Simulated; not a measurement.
# Simulated STM of 1T-CoBrI, 2 layers, AA, part 3 of 3

What would an STM show on 1T-CoBrI, 2 layers, AA at several biases?

Plane-wave DFT, r2SCAN-D4, built-in PAW (the session's first sound run).

So far, decay constant at -1.5 V (Å⁻¹): step 3 (images and spectra, r2SCAN-D4) 1.51; step 4 (another functional: hamiltonian.xc = "pbe") 1.42.

## (5) Another functional: hamiltonian.xc = "lda"

This step: plane-wave DFT, LDA, built-in PAW; Tersoff-Hamann images, but for the change named below.

The geometry is kept and the functional is LDA; other changes against the main runs: but for the change named below files, cutoff 500 → 420 and no dispersion term, which doesn't act on the electrons.

The input, input.yaml:

```yaml
crystal:
  lattice:
    - [3.8904510876, 0.0, 0.0]
    - [-1.9452255438, 3.3692294741, 0.0]
    - [0.0, 0.0, 26.3936558314]
  atoms:
    - { symbol: I, position: [0.6666666667, 0.3333333333, 0.3220470879], spin: 0.16 }
    - { symbol: Co, position: [0.0, 0.0, 0.3832579958], spin: 2.54 }
    - { symbol: Br, position: [0.3333333333, 0.6666666667, 0.4344026535], spin: 0.13 }
    - { symbol: I, position: [0.6666666667, 0.3333333333, 0.5655762568], spin: -0.16 }
    - { symbol: Co, position: [0.0, 0.0, 0.6266858722], spin: -2.55 }
    - { symbol: Br, position: [0.3333333333, 0.6666666667, 0.6779529121], spin: -0.13 }
magnetization:
  spin_polarized: true
kpoints:
  mp_grid: { grid: [18, 18, 1] }
hamiltonian:
  xc: lda
scf:
  occupations: { method: fermi_dirac, width: 0.05 }
  convergence: { dr2_threshold: 1.0e-09 }
  n_extra_bands: 13
efield:
  axis: 3
  dipole_correction: true
  ramp_position: 0.97
  ramp_width: 0.06
output:
  band_densities: [{ e_range: [-1.5, 0] }, { e_range: [0, 1.5] }]
  write_potential: true
  write_density: true
  volumetric_format: npy
```

On the command line:

```console
dft run input.yaml --threads 4 --pin off --max-ram 12288MiB --backend cpu --events-out ev --progress --plain --runs-dir out
```

Elapsed: 2.3 min, on 4 threads of Arm Neoverse V1, shared host; peak memory 1.7 GiB; 9 min of CPU time.

This step gave:

| Property | Result |
| --- | --- |
| energy at zero smearing | -30224.5880 eV |
| total moment | -0.007452 μB |
| site moments | 0.1868, 2.270, 0.1677, -0.1831, -2.273, -0.1757 μB |
| work function, upper face | 6.012 eV |
| work function, lower face | 5.499 eV |
| dipole along the normal | -0.03719 e·Å |
| decay constant at -1.5 V | 1.434 Å⁻¹ |
| decay constant at +1.5 V | 1.288 Å⁻¹ |
| step between the vacuum levels | 0.5135 eV |

Tip height over the top atom over a1 and a2. Constant current at the density 1.523e-05 e/Å^3, sample bias -1.5 V.

Ten even steps from '0' (3.34 Å) to '9' (3.68 Å):
```
000122345566666665543221000
001233456667777666543321000
012334566777877766543321000
123345677888888776543321000
223456778899988776543221111
234567889999998876543221112
345677899999998776543211112
456678999999998766543211123
456788999999988765432211223
566789999999987665432111234
567789999999877654321111234
567889999998876543221112234
567788999887765432211112234
567788888877654332110112334
566777877766543321000012334
566677776665433210000012334
556666666554322100000012234
455555555443221000000012234
444444444332211000000112233
333333333221110000000111223
223332222211111000011111222
222222211111111111111111112
111111111111222222221111111
000001111222223332222211110
000001112233333333332211100
000001223344444444433221000
000012234455555555443221000
```
Columns: a1 from 0 to 0.963; rows upwards: a2 from 0 to 0.963.

Tip height over the top atom over a1 and a2. Constant current at the density 1.175e-05 e/Å^3, sample bias -1.5 V, tip polarisation 0.4 along the up spin.

Ten even steps from '0' (3.34 Å) to '9' (3.68 Å):
```
000122345566666665543221000
001233456667777666543321000
012334566778887766543321000
123345677888888776543321000
223456778899988776543221111
234567889999998876543221112
345677899999998776543211112
456678999999998766543211123
456788999999988765432211223
566789999999987665432111234
567889999999887654322112234
567889999998876543221112234
567888999888765443211112344
567788888877654432111112344
566777877766544321100112344
566677776665443211000112344
556666666554332110000112334
455555555443221100000112234
444444444332211000000112233
333333333222111000001112223
223332222211111111111111222
222222211111111111111111112
111111111112222222222111111
000001111222233333222211110
000001112233344443332211100
000001223344444444433221000
000012234455555555443221000
```
Columns: a1 from 0 to 0.963; rows upwards: a2 from 0 to 0.963.

Tip height over the top atom over a1 and a2. Constant current at the density 1.202e-05 e/Å^3, sample bias +1.5 V.

Ten even steps from '_' (3.38 Å) to '@' (3.65 Å):
```
______..::::--====++++**********++++====--::::..______
____..::::--==++++****########****++++==--::::..______
__..::::--==++****##############****++==--::::..______
..::::--==++**####%%%%%%%%%%%%####**++==--::::..______
::::--==++**####%%%%@@@@@@%%%%####**++==--::::........
::--==++**####%%@@@@@@@@@@@@%%####**++==--::..........
--==++**####%%@@@@@@@@@@@@@@%%####**++==--::........::
--==++**##%%@@@@@@@@@@@@@@@@%%##**++==----::......::--
==++**##%%%%@@@@@@@@@@@@@@%%%%##**++==--::::....::::--
++++**##%%@@@@@@@@@@@@@@@@%%##**++++==--::::..::::--==
++**####%%@@@@@@@@@@@@@@%%####**++==--::::....::::--==
++**####%%@@@@@@@@@@@@%%####**++==--::::......::::--==
++**####%%%%@@@@@@%%%%####**++==----::........::----==
++**####%%%%%%%%%%%%####**++====--::..........::--====
++****##############****++====--::............::--====
++++****########****++++==----::....______....::----==
++++++**********++++++==----::....________....::----==
====++++++++++++======--::::....__________....::::--==
--==============------::::......________......::::----
------------------::::::........______........::::::--
::::::::::::::::::::::........................::::::::
::::::::::::..........................................
....................::::::::::::::::::::::::..........
__________........::::::::----------::::::::........__
__________......::::--------====--------::::......____
__________....::----==================----::....______
________..::::----==++++++++++++++++==----::::..______
```
Columns: a1 from 0 to 0.963; rows upwards: a2 from 0 to 0.963.

Tip height over the top atom over a1 and a2. Constant current at the density 1.670e-05 e/Å^3, sample bias +1.5 V, tip polarisation 0.4 along the up spin.

Values in Å, 12 rows by 16 columns, each cell a mean:
```
3.39 3.41 3.44 3.48 3.51 3.54 3.56 3.57 3.56 3.55 3.53 3.50 3.46 3.42 3.40 3.38
3.42 3.45 3.49 3.53 3.57 3.59 3.60 3.60 3.59 3.57 3.54 3.50 3.46 3.43 3.40 3.40
3.46 3.50 3.54 3.58 3.61 3.63 3.63 3.63 3.61 3.58 3.54 3.50 3.46 3.43 3.42 3.43
3.50 3.54 3.58 3.61 3.63 3.64 3.64 3.63 3.60 3.57 3.52 3.48 3.45 3.43 3.43 3.46
3.53 3.57 3.60 3.63 3.64 3.64 3.63 3.61 3.58 3.54 3.49 3.46 3.43 3.43 3.45 3.48
3.54 3.57 3.60 3.62 3.62 3.62 3.60 3.57 3.54 3.50 3.46 3.43 3.42 3.43 3.46 3.50
3.53 3.56 3.58 3.59 3.59 3.57 3.55 3.52 3.49 3.45 3.42 3.41 3.41 3.43 3.46 3.50
3.51 3.53 3.54 3.54 3.53 3.52 3.49 3.47 3.44 3.41 3.40 3.39 3.41 3.43 3.46 3.48
3.47 3.48 3.49 3.48 3.47 3.46 3.44 3.43 3.41 3.40 3.40 3.40 3.41 3.43 3.44 3.46
3.43 3.43 3.43 3.43 3.43 3.43 3.43 3.43 3.42 3.42 3.42 3.42 3.42 3.43 3.43 3.43
3.40 3.40 3.40 3.41 3.42 3.44 3.45 3.46 3.46 3.46 3.46 3.45 3.44 3.42 3.41 3.40
3.38 3.38 3.40 3.43 3.45 3.48 3.50 3.51 3.51 3.51 3.50 3.48 3.45 3.42 3.40 3.38
```
Columns: a1 from 0 to 0.963; rows upwards: a2 from 0 to 0.963.

Site moment by atom:

| atom | site moment (μB) |
| --- | --- |
| I1 | 0.19 |
| Co2 | 2.27 |
| Br3 | 0.17 |
| I4 | -0.18 |
| Co5 | -2.27 |
| Br6 | -0.18 |

The work function of the upper face is 6.01 eV.

## (6) The same run with other settings

This step: plane-wave DFT, r2SCAN-D4, built-in PAW; Tersoff-Hamann images.

A run with a changed input: it repeats the earlier run that gave the images with kpoints.mp_grid.grid from [18, 18, 1] to [5, 5, 1]; its output block differs too.

input.yaml: that of step 5 with these lines changed.

```diff
@@ -15,5 +15,6 @@
 kpoints:
-  mp_grid: { grid: [18, 18, 1] }
+  mp_grid: { grid: [5, 5, 1] }
 hamiltonian:
-  xc: lda
+  xc: r2scan
+  dispersion: d4
 scf:
```

It took 67 s on 4 threads; peak memory 1.7 GiB.

| quantity | this run | earlier run | difference |
| --- | --- | --- | --- |
| dipole along the normal (e·Å) | -0.04527 | -0.04517 | -9.7e-5 |
| decay constant at -1.5 V (Å⁻¹) | 1.504 | 1.510 | -0.0058 |
| corrugation at -1.5 V, setpoint from 3.5 Å (Å) | 0.3951 | 0.4087 | -0.014 |
| corrugation at -1.5 V, setpoint from 3.5 Å, polarised tip (Å) | 0.3585 | 0.3566 | 0.0019 |
| decay constant at +1.5 V (Å⁻¹) | 1.268 | 1.267 | 1.4e-4 |
| corrugation at +1.5 V, setpoint from 3.5 Å (Å) | 0.4657 | 0.4886 | -0.023 |

What moves beyond 0.01 in its unit (for the dipole 0.5 % and 5e-5 e·Å, for corrugations under 0.1 Å a tenth of their size): corrugation at +1.5 V, setpoint from 3.5 Å (-0.0229 Å) and corrugation at -1.5 V, setpoint from 3.5 Å (-0.0136 Å).

The change shows in the results, which are not taken further.

## (7) A changed input

This step: plane-wave DFT, r2SCAN-D4, built-in PAW; Tersoff-Hamann images, but for the change named below.

Another changed input: it repeats the earlier run that gave the images with kpoints.mp_grid.shift to [0.5, 0.5, 0.0], hamiltonian.xc from r2scan to pbe and kpoints.mp_grid.grid from [18, 18, 1] to [9, 9, 1]; its output block differs too.

input.yaml: that of step 6 with these lines changed.

```diff
@@ -15,5 +15,5 @@
 kpoints:
-  mp_grid: { grid: [5, 5, 1] }
+  mp_grid: { grid: [9, 9, 1], shift: [0.5, 0.5, 0.0] }
 hamiltonian:
-  xc: r2scan
+  xc: pbe
   dispersion: d4
```

Run time: 64 s. Hardware: 4 threads; peak memory 1.4 GiB; 4.2 min of CPU time.

| quantity | this run | earlier run | difference |
| --- | --- | --- | --- |
| dipole along the normal (e·Å) | -0.03138 | -0.04517 | 0.014 |
| total moment (μB) | -0.01068 | -3.87e-7 | -0.011 |
| decay constant at -1.5 V (Å⁻¹) | 1.417 | 1.510 | -0.092 |
| corrugation at -1.5 V, setpoint from 3.5 Å (Å) | 0.3513 | 0.4087 | -0.057 |
| corrugation at -1.5 V, setpoint from 3.5 Å, polarised tip (Å) | 0.3458 | 0.3566 | -0.011 |
| decay constant at +1.5 V (Å⁻¹) | 1.231 | 1.267 | -0.037 |
| corrugation at +1.5 V, setpoint from 3.5 Å (Å) | 0.2828 | 0.4886 | -0.21 |

What moves beyond 0.01 in its unit (for the dipole 0.5 % and 5e-5 e·Å, for corrugations under 0.1 Å a tenth of their size): dipole along the normal (+0.0138 e·Å), corrugation at +1.5 V, setpoint from 3.5 Å (-0.206 Å), decay constant at -1.5 V (-0.0921 Å⁻¹), corrugation at -1.5 V, setpoint from 3.5 Å (-0.0574 Å) and decay constant at +1.5 V (-0.0365 Å⁻¹), among others.

The change shows in the results, which are not taken further.

## (8) Summary of results

```
filled states, sample bias -1 V, setpoint the mean density at 3.5 Å   : corrugation 0.40 Å, highest over Br
filled states, sample bias -1.5 V, setpoint the mean density at 3.5 Å : corrugation 0.41 Å, highest over Br
filled states, sample bias -2.5 V, setpoint the mean density at 3.5 Å : corrugation 0.39 Å, highest over Br
empty states, sample bias +1 V, setpoint the mean density at 3.5 Å    : corrugation 0.44 Å, highest over Br
empty states, sample bias +1.5 V, setpoint the mean density at 3.5 Å  : corrugation 0.49 Å, highest over Br
empty states, sample bias +2.5 V, setpoint the mean density at 3.5 Å  : corrugation 0.25 Å, highest over Br
```

The bright spots lie over Br in the filled states and over Br in the empty states, with corrugations from 0.25 to 0.49 Å. Between 3 and 5 Å the density falls as exp(−2κz) with κ from 1.21 to 1.51 Å⁻¹, so the current drops by a factor of 11 to 20 per ångström. A spin-polarised tip changes the corrugation; over all biases run the largest change is from 0.41 to 0.36 Å. Biases count from the Fermi level of the run, which lies in the gap, so windows that don't reach a band edge give no image. The Tersoff-Hamann model takes an s-wave tip and leaves out forces between tip and sample. The magnetic order is the one reached from the typed start; other orders were not compared. Spin-orbit coupling is left out, which matters for the bands of elements this heavy.

[Logs are printed without paths, hosts, clocks, repeated set-up lines and the standing remarks that a program may print on its own settings, such as how far it seeks lower states.]

[Hosts, paths, dates, database ids (printed as entryN), source tags and the programs' standing remarks are cut or masked in the printed files.]
